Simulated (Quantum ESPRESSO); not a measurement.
## Fe4N: orders under a distortion at fixed volume

How does a distortion at fixed volume change the magnetic state of Fe4N?

Main program and level: Quantum ESPRESSO 7.5; PBE; plane waves with GBRV 1.5 PBE potentials, no spin-orbit coupling.

**1. Set-up**

Symmetry: Pm-3m, No. 221, cubic system. Conventional cell: a = 3.795 Å, b = 3.795 Å, c = 3.795 Å, α = 90.00°, β = 90.00°, γ = 90.00°. Fe has 12 Fe at 2.68 Å nearest. Fe has 2 N at 1.90 Å nearest. N has 6 Fe at 1.90 Å nearest. Farther neighbours and most contacts between anions are not listed.

The lattice constants were typed from memory of published values and not checked against a source.

**2. Factor along z 0.92, ferro ++++**

Lengths along Cartesian z scale by the factor and those normal to it by its inverse root. Atoms keep their fractional places. Seeded atoms are those given a starting moment.

The input, pw.in:

```
&CONTROL
  calculation = 'scf'
  prefix = 'pwscf'
  outdir = './tmp'
  pseudo_dir = './pseudo'
  disk_io = 'nowf'
  tprnfor = .true.
  tstress = .true.
/
&SYSTEM
  ibrav = 0
  celldm(1) = 8
  nat = 5
  ntyp = 2
  ecutwfc = 40
  ecutrho = 280
  nbnd = 51
  occupations = 'smearing'
  smearing = 'fd'
  degauss = 0.00367493
  nspin = 2
  starting_magnetization(1) = 0.175
  starting_magnetization(2) = 0
/
&ELECTRONS
  conv_thr = 1d-08
  electron_maxstep = 150
  mixing_beta = 0.3
/
ATOMIC_SPECIES
Fe     55.8450 fe_pbe_v1.5.uspp.F.UPF
N      14.0070 n_pbe_v1.2.uspp.F.UPF
CELL_PARAMETERS alat
   0.9346020872617    0.0000000000000    0.0000000000000
   0.0000000000000    0.9346020872617    0.0000000000000
   0.0000000000000    0.0000000000000    0.8247237239398
ATOMIC_POSITIONS crystal
Fe      0.0000000000    0.0000000000    0.0000000000
Fe      0.0000000000    0.5000000000    0.5000000000
Fe      0.5000000000    0.0000000000    0.5000000000
Fe      0.5000000000    0.5000000000    0.0000000000
N       0.5000000000    0.5000000000    0.5000000000
K_POINTS automatic
8 8 8 0 0 0
```

Launch:

```
$ OMP_NUM_THREADS=1 mpirun -n 4 pw.x -nk 4 -in pw.in > pw.out
```

The program printed:

```text
Program PWSCF v.7.5 starts

     Message from routine setup:
     using ibrav=0 with symmetry is DISCOURAGED, use correct ibrav instead

     K-points division:     npool     =       4
     Subspace diagonalization in iterative solution of the eigenvalue problem:

     bravais-lattice index     =            0
     lattice parameter (alat)  =       8.0000  a.u.
     unit-cell volume          =     368.8348 (a.u.)^3
     number of atoms/cell      =            5
     number of atomic types    =            2
     number of electrons       =        69.00
     number of Kohn-Sham states=           51
     kinetic-energy cutoff     =      40.0000  Ry
     charge density cutoff     =     280.0000  Ry
     scf convergence threshold =      1.0E-08
     mixing beta               =       0.3000
     number of iterations used =            8  plain     mixing
     Exchange-correlation= SLA  PW   PBE  PBE
                           (   1   4   3   4   0   0   0)

     celldm(1)=   8.000000  celldm(2)=   0.000000  celldm(3)=   0.000000
     celldm(4)=   0.000000  celldm(5)=   0.000000  celldm(6)=   0.000000

     crystal axes: (cart. coord. in units of alat)
               a(1) = (   0.934602   0.000000   0.000000 )
               a(2) = (   0.000000   0.934602   0.000000 )
               a(3) = (   0.000000   0.000000   0.824724 )

     reciprocal axes: (cart. coord. in units 2 pi/alat)
               b(1) = (  1.069974  0.000000  0.000000 )
               b(2) = (  0.000000  1.069974  0.000000 )
               b(3) = (  0.000000  0.000000  1.212527 )

     PseudoPot. # 1 for Fe read from file:
     fe_pbe_v1.5.uspp.F.UPF
     Pseudo is Ultrasoft + core correction, Zval = 16.0

     PseudoPot. # 2 for N  read from file:
     n_pbe_v1.2.uspp.F.UPF
     Pseudo is Ultrasoft + core correction, Zval =  5.0

     atomic species   valence    mass     pseudopotential
     Fe               16.00    55.84500     Fe( 1.00)
     N                 5.00    14.00700     N ( 1.00)

     Starting magnetic structure
     atomic species   magnetization
     Fe              0.175
     N               0.000

     16 Sym. Ops., with inversion, found

   Cartesian axes

     site n.     atom                  positions (alat units)
         1        Fe     tau(   1) = (   0.0000000   0.0000000   0.0000000  )
         2        Fe     tau(   2) = (   0.0000000   0.4673010   0.4123619  )
         3        Fe     tau(   3) = (   0.4673010   0.0000000   0.4123619  )
         4        Fe     tau(   4) = (   0.4673010   0.4673010   0.0000000  )
         5        N      tau(   5) = (   0.4673010   0.4673010   0.4123619  )

     number of k points=    75  Fermi-Dirac smearing, width (Ry)=  0.0037
                       cart. coord. in units 2pi/alat
        k(    1) = (   0.0000000   0.0000000   0.0000000), wk =   0.0019531
        k(    2) = (   0.0000000   0.0000000   0.1515659), wk =   0.0039062
        k(    3) = (   0.0000000   0.0000000   0.3031318), wk =   0.0039062
        k(    4) = (   0.0000000   0.0000000   0.4546977), wk =   0.0039062
        k(    5) = (   0.0000000   0.0000000  -0.6062636), wk =   0.0019531
        [... 70 further k-points ...]

     Dense  grid:    29143 G-vectors     FFT dimensions: (  40,  40,  36)

     Smooth grid:    12599 G-vectors     FFT dimensions: (  32,  32,  27)

     Check: negative core charge=   -0.000060
     Generating pointlists ...
     new r_m :   0.1701 (alat units)  1.3608 (a.u.) for type    1
     new r_m :   0.1701 (alat units)  1.3608 (a.u.) for type    2

     Initial potential from superposition of free atoms

     starting charge      65.0000, renormalised to      69.0000
     Starting wfcs are   56 randomized atomic wfcs

     Self-consistent Calculation

     iteration #  1     ecut=    40.00 Ry     beta= 0.30
     Davidson diagonalization with overlap
     ethr =  1.00E-02,  avg # of iterations =  3.5

     total energy              =   -1019.17707722 Ry
     estimated scf accuracy    <       9.34415375 Ry

     total magnetization       =     7.64 Bohr mag/cell
     absolute magnetization    =     7.84 Bohr mag/cell

     iteration #  2     ecut=    40.00 Ry     beta= 0.30
     Davidson diagonalization with overlap
     ethr =  1.00E-02,  avg # of iterations =  2.1

     total energy              =   -1017.87052077 Ry
     estimated scf accuracy    <      30.40054254 Ry

     total magnetization       =     2.27 Bohr mag/cell
     absolute magnetization    =     2.57 Bohr mag/cell

     [... further iterations left out ...]

     iteration # 20     ecut=    40.00 Ry     beta= 0.30
     Davidson diagonalization with overlap
     ethr =  3.69E-10,  avg # of iterations =  2.0

     total energy              =   -1021.52570559 Ry
     estimated scf accuracy    <       0.00000002 Ry

     total magnetization       =     8.95 Bohr mag/cell
     absolute magnetization    =     9.44 Bohr mag/cell

     iteration # 21     ecut=    40.00 Ry     beta= 0.30
     Davidson diagonalization with overlap
     ethr =  2.42E-11,  avg # of iterations =  1.7

     Magnetic moment per site  (integrated on atomic sphere of radius R)
     atom   1 (R=0.170)  charge= 12.4621  magn=  2.6145
     atom   2 (R=0.170)  charge= 12.4847  magn=  2.1280
     atom   3 (R=0.170)  charge= 12.4847  magn=  2.1280
     atom   4 (R=0.170)  charge= 12.5050  magn=  1.1726
     atom   5 (R=0.170)  charge=  3.7377  magn= -0.0151

     End of self-consistent calculation

     Number of k-points >= 100: set verbosity='high' to print the bands.

     the Fermi energy is    16.7819 ev

!    total energy              =   -1021.52570561 Ry
     estimated scf accuracy    <          6.5E-09 Ry
     smearing contrib. (-TS)   =      -0.00268265 Ry
     internal energy E=F+TS    =   -1021.52302296 Ry

     The total energy is F=E-TS. E is the sum of the following terms:
     one-electron contribution =    -499.29476574 Ry
     hartree contribution      =     288.20407187 Ry
     xc contribution           =    -122.33969883 Ry
     ewald contribution        =    -688.09263027 Ry

     total magnetization       =     8.95 Bohr mag/cell
     absolute magnetization    =     9.44 Bohr mag/cell

     convergence has been achieved in  21 iterations

     Forces acting on atoms (cartesian axes, Ry/au):

     atom    1 type  1   force =     0.00000000    0.00000000    0.00000000
     atom    2 type  1   force =     0.00000000    0.00000000    0.00000000
     atom    3 type  1   force =     0.00000000    0.00000000    0.00000000
     atom    4 type  1   force =     0.00000000    0.00000000    0.00000000
     atom    5 type  2   force =     0.00000000    0.00000000    0.00000000

     Total force =     0.000000     Total SCF correction =     0.000000

     Computing stress (Cartesian axis) and pressure

          total   stress  (Ry/bohr**3)                   (kbar)     P=       -9.49
  -0.00050102   0.00000000   0.00000000          -73.70        0.00        0.00
   0.00000000  -0.00050102   0.00000000            0.00      -73.70        0.00
   0.00000000   0.00000000   0.00080851            0.00        0.00      118.94

=------------------------------------------------------------------------------=
   JOB DONE.
=------------------------------------------------------------------------------=
```

The job ended after 71 s (4 MPI ranks of Arm Neoverse V2, shared host; peak memory 0.52 GiB; 4.7 min of CPU time).

Spin moment in the atom's sphere by atom:

```tsv
atom	spin moment in the atom's sphere (μB)
Fe1	2.61
Fe2	2.13
Fe3	2.13
Fe4	1.17
N5	-0.02
```

This step gave:

- smearing term TS: 0.03650 eV
- pressure: -0.949 GPa
- magnetization: 8.945 μB
- absolute magnetization: 9.441 μB
- final state: ferromagnetic

**3. Factor along z 0.92, no spin polarisation**

Edit pw.in of step 2 so:

```diff
@@ -16,3 +16,3 @@
   ecutrho = 280
-  nbnd = 51
+  nbnd = 45
   occupations = 'smearing'
@@ -20,5 +20,2 @@
   degauss = 0.00367493
-  nspin = 2
-  starting_magnetization(1) = 0.175
-  starting_magnetization(2) = 0
 /
```

The program printed:

```text
     [... lines left out ...]
Program PWSCF v.7.5 starts
     [... lines left out ...]
     number of atoms/cell      =            5
     [... lines left out ...]
     number of electrons       =        69.00
     number of Kohn-Sham states=           45
     kinetic-energy cutoff     =      40.0000  Ry
     charge density cutoff     =     280.0000  Ry
     scf convergence threshold =      1.0E-08
     [... lines left out ...]
     16 Sym. Ops., with inversion, found
     [... lines left out ...]
     number of k points=    75  Fermi-Dirac smearing, width (Ry)=  0.0037
     [... lines left out ...]
     iteration # 17     ecut=    40.00 Ry     beta= 0.30
     [... lines left out ...]
     the Fermi energy is    16.4413 ev
!    total energy              =   -1021.37452775 Ry
     estimated scf accuracy    <          4.7E-10 Ry
     smearing contrib. (-TS)   =      -0.00832912 Ry
     [... lines left out ...]
     convergence has been achieved in  17 iterations
     [... lines left out ...]
     Total force =     0.000000     Total SCF correction =     0.000000
     [... lines left out ...]
          total   stress  (Ry/bohr**3)                   (kbar)     P=     -181.94
     [... lines left out ...]
```

Elapsed: 25 s, on 4 MPI ranks; peak memory 0.39 GiB; 99 s of CPU time.

Numbers from this step:

| Item | Value |
| --- | --- |
| smearing term TS | 0.1133 eV |
| pressure | -18.19 GPa |
| final state | non-magnetic (no spin polarisation) |

**4. Factor along z 1.08, ferro ++++**

Edit pw.in of step 3 so:

```diff
@@ -16,3 +16,3 @@
   ecutrho = 280
-  nbnd = 45
+  nbnd = 51
   occupations = 'smearing'
@@ -20,2 +20,5 @@
   degauss = 0.00367493
+  nspin = 2
+  starting_magnetization(1) = 0.175
+  starting_magnetization(2) = 0
 /
@@ -30,5 +33,5 @@
 CELL_PARAMETERS alat
-   0.9346020872617    0.0000000000000    0.0000000000000
-   0.0000000000000    0.9346020872617    0.0000000000000
-   0.0000000000000    0.0000000000000    0.8247237239398
+   0.8625986667086    0.0000000000000    0.0000000000000
+   0.0000000000000    0.8625986667086    0.0000000000000
+   0.0000000000000    0.0000000000000    0.9681539367989
 ATOMIC_POSITIONS crystal
```

The program printed:

```text
     [... lines left out ...]
Program PWSCF v.7.5 starts
     [... lines left out ...]
     number of atoms/cell      =            5
     [... lines left out ...]
     number of electrons       =        69.00
     number of Kohn-Sham states=           51
     kinetic-energy cutoff     =      40.0000  Ry
     charge density cutoff     =     280.0000  Ry
     scf convergence threshold =      1.0E-08
     [... lines left out ...]
     16 Sym. Ops., with inversion, found
     [... lines left out ...]
     number of k points=    75  Fermi-Dirac smearing, width (Ry)=  0.0037
     [... lines left out ...]
     iteration # 19     ecut=    40.00 Ry     beta= 0.30
     [... lines left out ...]
     Magnetic moment per site  (integrated on atomic sphere of radius R)
     atom   1 (R=0.178)  charge= 12.7262  magn=  2.6857
     atom   2 (R=0.178)  charge= 12.7683  magn=  1.9180
     atom   3 (R=0.178)  charge= 12.7683  magn=  1.9180
     atom   4 (R=0.178)  charge= 12.7518  magn=  2.3288
     atom   5 (R=0.178)  charge=  3.9927  magn=  0.0170
     [... lines left out ...]
     the Fermi energy is    16.8031 ev
!    total energy              =   -1021.52939665 Ry
     estimated scf accuracy    <          4.0E-09 Ry
     smearing contrib. (-TS)   =      -0.00273287 Ry
     [... lines left out ...]
     total magnetization       =     9.67 Bohr mag/cell
     absolute magnetization    =    10.09 Bohr mag/cell
     convergence has been achieved in  19 iterations
     [... lines left out ...]
     Total force =     0.000000     Total SCF correction =     0.000000
     [... lines left out ...]
          total   stress  (Ry/bohr**3)                   (kbar)     P=        9.99
     [... lines left out ...]
```

The job ended after 68 s (4 MPI ranks; peak memory 0.53 GiB; 4.5 min of CPU time).

This step gave:

| Quantity | Value |
| --- | --- |
| smearing term TS | 0.03718 eV |
| pressure | 0.9989 GPa |
| magnetization | 9.667 μB |
| absolute magnetization | 10.09 μB |
| final state | ferromagnetic |
| largest moment | 2.686 μB |

**5. Trends**

The runs not shown differ from these in the moved quantity alone.

States, by row:

```tsv
tetragonal	ferro ++++	no spin polarisation
0.92	ferromagnetic	non-magnetic
0.95	ferromagnetic	non-magnetic
0.98	ferromagnetic	non-magnetic
1	ferromagnetic	non-magnetic
1.02	ferromagnetic	non-magnetic
1.05	ferromagnetic	non-magnetic
1.08	ferromagnetic	non-magnetic
```

Largest site moment, ferro ++++ against tetragonal:

```tsv
tetragonal (factor)	largest site moment, ferro ++++ (μB)
0.9200	2.61
0.9500	2.66
0.9800	2.71
1.0000	2.74
1.0200	2.72
1.0500	2.70
1.0800	2.69
```

Energy less that of the parallel start, no spin polarisation against tetragonal:

```tsv
tetragonal (factor)	energy less that of the parallel start, no spin polarisation (meV a seeded atom)
0.9200	514
0.9500	482
0.9800	472
1.0000	471
1.0200	472
1.0500	479
1.0800	490
```

Energy over the lowest against tetragonal; values in meV an atom:

```tsv
tetragonal (factor)	ferro ++++	no spin polarisation
0.9200	58.0	469
0.9500	23.7	410
0.9800	3.74	381
1.0000	0	376
1.0200	3.39	381
1.0500	19.3	402
1.0800	47.9	440
```

**6. Summary of results**

```yaml
moment_parallel_start: 2.61 to 2.74 μB
states_met_from_these_starts: ferromagnetic
```

What this shows: The moment of the parallel start goes from 2.61 μB at 0.92 to 2.69 μB at 1.08, by way of 2.74 μB. The net moment of the cell goes from 8.95 to 9.67 μB. The radius of the spheres follows the nearest distance, so part of the change of the site moments is the spheres'. Only a parallel start was run beside the spinless one, so opposed or spiral orders, which may lie lower, are not probed. No Hubbard term acts here. In such compounds local and semilocal functionals without one often delocalise the d electrons, and can shrink or lose moments and miss the size, sign and order of the couplings.

[Logs and program files are shortened in this print: banners, set-up blocks, solver, clock and traceback lines can be left out without a mark of their own.]

[Logs are printed without paths, hosts, clocks, repeated set-up lines and the standing remarks that a program may print on its own settings, such as how far it seeks lower states.]

[Hosts, paths, dates, database ids (printed as entryN), source tags and the programs' standing remarks are cut or masked in the printed files.]

[Where a cell is said to come from a database of computed structures, the database is the Materials Project.]
